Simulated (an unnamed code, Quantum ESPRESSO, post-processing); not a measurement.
# Ta(110), 4 layers, one monolayer of F on longbridge sites against a metal electrode, part 4 of 6

Aim: potential against charge for Ta(110), 4 layers, one monolayer of F on longbridge sites facing a metal electrode, and the capacitance that follows.

Quantum ESPRESSO 7.5; plane-wave DFT, PBE, GBRV ultrasoft pseudopotentials; geometry by the unnamed code with PAW datasets.

So far. Step 5 (Self-consistent run): The electrode's potential over the Fermi level goes from 3.299 to 5.156 eV, the far face's from 4.815 to 4.808 eV. Step 6 (Ground state: charge 0.0116 e): The electrode's potential over the Fermi level goes from 5.156 to 7.019 eV, the far face's from 4.808 to 4.818 eV.

### Step 7. Ground state: charge 0.0232 e

Input file q4.in:

```
&control
  prefix = 'q4'
  outdir = './out'
  pseudo_dir = './pseudo'
  calculation = 'scf'
  tprnfor = .true.
/
&system
  ibrav = 0
  nat = 5
  ntyp = 2
  ecutwfc = 40
  ecutrho = 200
  occupations = 'smearing'
  smearing = 'mv'
  degauss = 0.02
  assume_isolated = 'esm'
  esm_bc = 'bc3'
  tot_charge = 0.0232
/
&electrons
  conv_thr = 1e-08
  mixing_beta = 0.4
  electron_maxstep = 120
  mixing_mode = 'local-TF'
  startingpot = 'file'
/
ATOMIC_SPECIES
  Ta  180.9479  ta_pbe_v1.uspp.F.UPF
  F   18.9984  f_pbe_v1.4.uspp.F.UPF
CELL_PARAMETERS angstrom
  2.34052344570000 -1.65500000000000 0.00000000000000
  2.34052344570000 1.65500000000000 0.00000000000000
  0.00000000000000 0.00000000000000 25.02157033720000
ATOMIC_POSITIONS crystal
  Ta  0.000000000000 0.000000000000 -0.120834572124
  Ta  0.500000000000 0.500000000000 -0.027294342124
  Ta  0.000000000000 0.000000000000 0.065994421090
  Ta  0.500000000000 0.500000000000 0.159249998255
  F   0.000000000000 0.000000000000 0.218606213433
K_POINTS automatic
  10 10 1 0 0 0
```

Started as:

```sh
cp -r out/q3.save out/q4.save
OMP_NUM_THREADS=1 mpirun -n 4 pw.x -nk 4 -in q4.in > q4.out
```

The log of the run:

```text
[banner, memory and clock lines left out]
Program PWSCF v.7.5 starts
[...]
Message from routine setup:
[...]
number of electrons       =        58.98
     number of Kohn-Sham states=           35
     kinetic-energy cutoff     =      40.0000  Ry
     charge density cutoff     =     200.0000  Ry
[...]
number of k points=    31  Marzari-Vanderbilt smearing, width (Ry)=  0.0200
[...]
Dense  grid:    62397 G-vectors     FFT dimensions: (  25,  25, 216)
[...]
The initial density is read from file :
[...]
negative rho (up, down):  3.924E-01 0.000E+00
     Starting wfcs are   56 randomized atomic wfcs
[...]
negative rho (up, down):  3.927E-01 0.000E+00
[...]
estimated scf accuracy    <       0.98634051 Ry
[...]
negative rho (up, down):  3.931E-01 0.000E+00
[...]
estimated scf accuracy    <       0.15289883 Ry
[...]
negative rho (up, down):  3.933E-01 0.000E+00
[...]
estimated scf accuracy    <       0.01096698 Ry
[...]
negative rho (up, down):  3.931E-01 0.000E+00
[...]
estimated scf accuracy    <       0.02266312 Ry
[...]
negative rho (up, down):  3.929E-01 0.000E+00
[...]
estimated scf accuracy    <       0.00845650 Ry
[...]
negative rho (up, down):  3.921E-01 0.000E+00
[...]
estimated scf accuracy    <       0.00215076 Ry
[...]
negative rho (up, down):  3.921E-01 0.000E+00
[...]
estimated scf accuracy    <       0.00993962 Ry
[...]
negative rho (up, down):  3.920E-01 0.000E+00
[...]
estimated scf accuracy    <       0.00612871 Ry
[...]
negative rho (up, down):  3.918E-01 0.000E+00
[...]
estimated scf accuracy    <       0.00114092 Ry
[...]
negative rho (up, down):  3.919E-01 0.000E+00
[...]
estimated scf accuracy    <       0.00144068 Ry
[...]
negative rho (up, down):  3.919E-01 0.000E+00
[...]
estimated scf accuracy    <       0.00011624 Ry
[...]
negative rho (up, down):  3.920E-01 0.000E+00
[...]
estimated scf accuracy    <       0.00025615 Ry
[...]
negative rho (up, down):  3.922E-01 0.000E+00
[...]
estimated scf accuracy    <       0.00008760 Ry
[...]
negative rho (up, down):  3.922E-01 0.000E+00
[...]
estimated scf accuracy    <       0.00037638 Ry
[...]
negative rho (up, down):  3.924E-01 0.000E+00
[...]
estimated scf accuracy    <       0.00012834 Ry
[...]
negative rho (up, down):  3.924E-01 0.000E+00
[...]
estimated scf accuracy    <       0.00001548 Ry
[...]
negative rho (up, down):  3.924E-01 0.000E+00
[...]
estimated scf accuracy    <       0.00002441 Ry
[...]
negative rho (up, down):  3.923E-01 0.000E+00
[...]
estimated scf accuracy    <       0.00002232 Ry
[...]
negative rho (up, down):  3.925E-01 0.000E+00
[...]
estimated scf accuracy    <       0.00001390 Ry
[...]
negative rho (up, down):  3.925E-01 0.000E+00
[...]
estimated scf accuracy    <       0.00001806 Ry
[...]
negative rho (up, down):  3.925E-01 0.000E+00
[...]
estimated scf accuracy    <       0.00000115 Ry
[...]
negative rho (up, down):  3.925E-01 0.000E+00
[...]
estimated scf accuracy    <       0.00000249 Ry
[...]
negative rho (up, down):  3.925E-01 0.000E+00
[...]
estimated scf accuracy    <       0.00000126 Ry
[...]
negative rho (up, down):  3.925E-01 0.000E+00
[...]
estimated scf accuracy    <       0.00000073 Ry
[...]
negative rho (up, down):  3.925E-01 0.000E+00
[...]
estimated scf accuracy    <       0.00000015 Ry
[...]
negative rho (up, down):  3.925E-01 0.000E+00
[...]
estimated scf accuracy    <       0.00000008 Ry
[...]
negative rho (up, down):  3.925E-01 0.000E+00
[...]
estimated scf accuracy    <       0.00000007 Ry
[...]
negative rho (up, down):  3.925E-01 0.000E+00
[...]
estimated scf accuracy    <       0.00000004 Ry
[...]
negative rho (up, down):  3.925E-01 0.000E+00
[...]
the Fermi energy is    -8.8840 ev
!    total energy              =    -616.09999894 Ry
     estimated scf accuracy    <          7.2E-09 Ry
     smearing contrib. (-TS)   =       0.00201541 Ry
     internal energy E=F+TS    =    -616.10201435 Ry
[...]
one-electron contribution =  -58183.63401593 Ry
     hartree contribution      =   29065.39604104 Ry
     xc contribution           =    -178.16529966 Ry
     ewald contribution        =   28680.30126020 Ry
     convergence has been achieved in  29 iterations
     negative rho (up, down):  3.925E-01 0.000E+00
[...]
Total force =     0.024166     Total SCF correction =     0.000498
[...]
```

Numbers from this step:

```
Fermi energy                                                   : -8.884 eV
vacuum line at the lower end of the cell, over the Fermi level : 4.814 eV
slope of the potential above                                   : 0.5426 eV/Å
vacuum line at the upper end of the cell, over the Fermi level : 8.885 eV
```

The electrode's potential over the Fermi level goes from 7.019 to 8.885 eV, the far face's from 4.818 to 4.814 eV.

### Step 8. Ground state: charge 0.0465 e

q5.in is the input of step 7 with these lines changed:

```diff
@@ -1,3 +1,3 @@
 &control
-  prefix = 'q4'
+  prefix = 'q5'
   outdir = './out'
@@ -18,3 +18,3 @@
   esm_bc = 'bc3'
-  tot_charge = 0.0232
+  tot_charge = 0.0465
 /
```

Started as:

```sh
cp -r out/q4.save out/q5.save
OMP_NUM_THREADS=1 mpirun -n 4 pw.x -nk 4 -in q5.in > q5.out
```

The log of the run:

```text
[banner, memory and clock lines left out]
Program PWSCF v.7.5 starts
[...]
Message from routine setup:
[...]
number of electrons       =        58.95
     number of Kohn-Sham states=           35
     kinetic-energy cutoff     =      40.0000  Ry
     charge density cutoff     =     200.0000  Ry
[...]
number of k points=    31  Marzari-Vanderbilt smearing, width (Ry)=  0.0200
[...]
Dense  grid:    62397 G-vectors     FFT dimensions: (  25,  25, 216)
[...]
The initial density is read from file :
[...]
negative rho (up, down):  3.924E-01 0.000E+00
     Starting wfcs are   56 randomized atomic wfcs
[...]
negative rho (up, down):  3.932E-01 0.000E+00
[...]
estimated scf accuracy    <       4.72306462 Ry
[...]
negative rho (up, down):  3.942E-01 0.000E+00
[...]
estimated scf accuracy    <       0.47576401 Ry
[...]
negative rho (up, down):  3.950E-01 0.000E+00
[...]
estimated scf accuracy    <       0.05074898 Ry
[...]
negative rho (up, down):  3.944E-01 0.000E+00
[...]
estimated scf accuracy    <       0.02825282 Ry
[...]
negative rho (up, down):  3.932E-01 0.000E+00
[...]
estimated scf accuracy    <       0.00882891 Ry
[...]
negative rho (up, down):  3.926E-01 0.000E+00
[...]
estimated scf accuracy    <       0.01575722 Ry
[...]
negative rho (up, down):  3.917E-01 0.000E+00
[...]
estimated scf accuracy    <       0.00587118 Ry
[...]
negative rho (up, down):  3.917E-01 0.000E+00
[...]
estimated scf accuracy    <       0.00490045 Ry
[...]
negative rho (up, down):  3.917E-01 0.000E+00
[...]
estimated scf accuracy    <       0.00240549 Ry
[...]
negative rho (up, down):  3.918E-01 0.000E+00
[...]
estimated scf accuracy    <       0.00118507 Ry
[...]
negative rho (up, down):  3.919E-01 0.000E+00
[...]
estimated scf accuracy    <       0.00008644 Ry
[...]
negative rho (up, down):  3.920E-01 0.000E+00
[...]
estimated scf accuracy    <       0.00055285 Ry
[...]
negative rho (up, down):  3.921E-01 0.000E+00
[...]
estimated scf accuracy    <       0.00018305 Ry
[...]
negative rho (up, down):  3.923E-01 0.000E+00
[...]
estimated scf accuracy    <       0.00009226 Ry
[...]
negative rho (up, down):  3.923E-01 0.000E+00
[...]
estimated scf accuracy    <       0.00012851 Ry
[...]
negative rho (up, down):  3.924E-01 0.000E+00
[...]
estimated scf accuracy    <       0.00003900 Ry
[...]
negative rho (up, down):  3.924E-01 0.000E+00
[...]
estimated scf accuracy    <       0.00000073 Ry
[...]
negative rho (up, down):  3.925E-01 0.000E+00
[...]
estimated scf accuracy    <       0.00000719 Ry
[...]
negative rho (up, down):  3.925E-01 0.000E+00
[...]
estimated scf accuracy    <       0.00001199 Ry
[...]
negative rho (up, down):  3.925E-01 0.000E+00
[...]
estimated scf accuracy    <       0.00000809 Ry
[...]
negative rho (up, down):  3.926E-01 0.000E+00
[...]
estimated scf accuracy    <       0.00000220 Ry
[...]
negative rho (up, down):  3.926E-01 0.000E+00
[...]
estimated scf accuracy    <       0.00000085 Ry
[...]
negative rho (up, down):  3.926E-01 0.000E+00
[...]
estimated scf accuracy    <       0.00000007 Ry
[...]
negative rho (up, down):  3.926E-01 0.000E+00
[...]
estimated scf accuracy    <       0.00000077 Ry
[...]
negative rho (up, down):  3.926E-01 0.000E+00
[...]
estimated scf accuracy    <       0.00000056 Ry
[...]
negative rho (up, down):  3.926E-01 0.000E+00
[...]
estimated scf accuracy    <       0.00000040 Ry
[...]
negative rho (up, down):  3.926E-01 0.000E+00
[...]
estimated scf accuracy    <       0.00000012 Ry
[...]
negative rho (up, down):  3.926E-01 0.000E+00
[...]
estimated scf accuracy    <       0.00000011 Ry
[...]
negative rho (up, down):  3.926E-01 0.000E+00
[...]
estimated scf accuracy    <       0.00000028 Ry
[...]
negative rho (up, down):  3.926E-01 0.000E+00
[...]
estimated scf accuracy    <       0.00000006 Ry
[...]
negative rho (up, down):  3.926E-01 0.000E+00
[...]
estimated scf accuracy    <       0.00000004 Ry
[...]
negative rho (up, down):  3.926E-01 0.000E+00
[...]
the Fermi energy is   -12.6379 ev
!    total energy              =    -616.08157336 Ry
     estimated scf accuracy    <          2.3E-09 Ry
     smearing contrib. (-TS)   =       0.00200276 Ry
     internal energy E=F+TS    =    -616.08357612 Ry
[...]
one-electron contribution =  -58167.46471527 Ry
     hartree contribution      =   29049.22441969 Ry
     xc contribution           =    -178.14454074 Ry
     ewald contribution        =   28680.30126020 Ry
     convergence has been achieved in  32 iterations
     negative rho (up, down):  3.926E-01 0.000E+00
[...]
Total force =     0.030057     Total SCF correction =     0.000308
[...]
```

Numbers from this step:

```
Fermi energy                                                   : -12.64 eV
vacuum line at the lower end of the cell, over the Fermi level : 4.819 eV
slope of the potential above                                   : 1.087 eV/Å
vacuum line at the upper end of the cell, over the Fermi level : 12.64 eV
```

The electrode's potential over the Fermi level goes from 8.885 to 12.639 eV, the far face's from 4.814 to 4.819 eV.

Gauss's law asks for a slope of 180.95 q/A = 1.086 eV/Å in the gap; the run gives 1.087.

Each curve counts from the Fermi level of its own run.

The potential energy (potential at -0.0232 e) oscillates, so the rows of the table below give means over windows of 2.26 Å about each position, cut where the curve ends. Its maxima inside the range that stand out by 2 % of the span (Å: eV): -1.9: -1.26, 0.5: -1.22, 2.8: -1.31, 5.0: -5.59, 6.8: 4.40. Its minima: -3.2: -7.91, -0.7: -7.70, 1.7: -7.61, 4.3: -9.05, 5.4: -7.64.

The runs together. Table of potential energy by z; means over each step:

| z (Å) | potential at -0.0232 e (eV) | potential at -0.0116 e (eV) | potential at 0 e (eV) | potential at 0.0116 e (eV) | potential at 0.0232 e (eV) | potential at 0.0465 e (eV) |
| --- | --- | --- | --- | --- | --- | --- |
| -11.38 | 4.81 | 4.82 | 4.81 | 4.82 | 4.81 | 4.82 |
| -9.12 | 4.81 | 4.82 | 4.81 | 4.82 | 4.81 | 4.82 |
| -6.86 | 4.79 | 4.79 | 4.78 | 4.79 | 4.79 | 4.79 |
| -4.60 | 1.13 | 1.13 | 1.12 | 1.13 | 1.13 | 1.13 |
| -2.34 | -5.37 | -5.37 | -5.38 | -5.37 | -5.37 | -5.37 |
| -0.08 | -5.27 | -5.27 | -5.28 | -5.27 | -5.27 | -5.27 |
| 2.18 | -5.32 | -5.31 | -5.32 | -5.32 | -5.32 | -5.32 |
| 4.44 | -7.54 | -7.51 | -7.49 | -7.46 | -7.43 | -7.38 |
| 6.70 | 2.82 | 3.13 | 3.44 | 3.75 | 4.07 | 4.71 |
| 8.96 | 3.37 | 4.26 | 5.16 | 6.06 | 6.96 | 8.78 |
| 11.22 | 2.15 | 3.65 | 5.16 | 6.67 | 8.18 | 11.2 |

### Step 9. Potential against charge, and the capacitance

This step gave:

- mean capacitance (straight-line fit): 1.288 μF/cm²
- effective gap ε₀/C: 6.877 Å

Table of electrode's potential less the Fermi level by charge of the slab:

| charge of the slab (1e13 e/cm²) | electrode's potential less the Fermi level (eV) |
| --- | --- |
| -2.99 | 1.45 |
| -1.50 | 3.30 |
| 0.00 | 5.16 |
| 1.50 | 7.02 |
| 2.99 | 8.88 |
| 6.00 | 12.6 |

Differential capacitance against charge of the slab:

| charge of the slab (1e13 e/cm²) | differential capacitance (μF/cm²) |
| --- | --- |
| -2.25 | 1.29 |
| -0.75 | 1.29 |
| 0.75 | 1.29 |
| 2.25 | 1.29 |
| 4.50 | 1.28 |

(Continued in part 5 of 6.)

[Logs are printed without paths, hosts, clocks, repeated set-up lines and the standing remarks that a program may print on its own settings, such as how far it seeks lower states.]

[Hosts, paths, dates, database ids (printed as entryN), source tags and the programs' standing remarks are cut or masked in the printed files.]

[Maps of the electrostatic potential energy from the unnamed code leave out the sawtooth potential of an applied field or a dipole correction, so their vacuum need not be flat; planar profiles and work functions include it.]
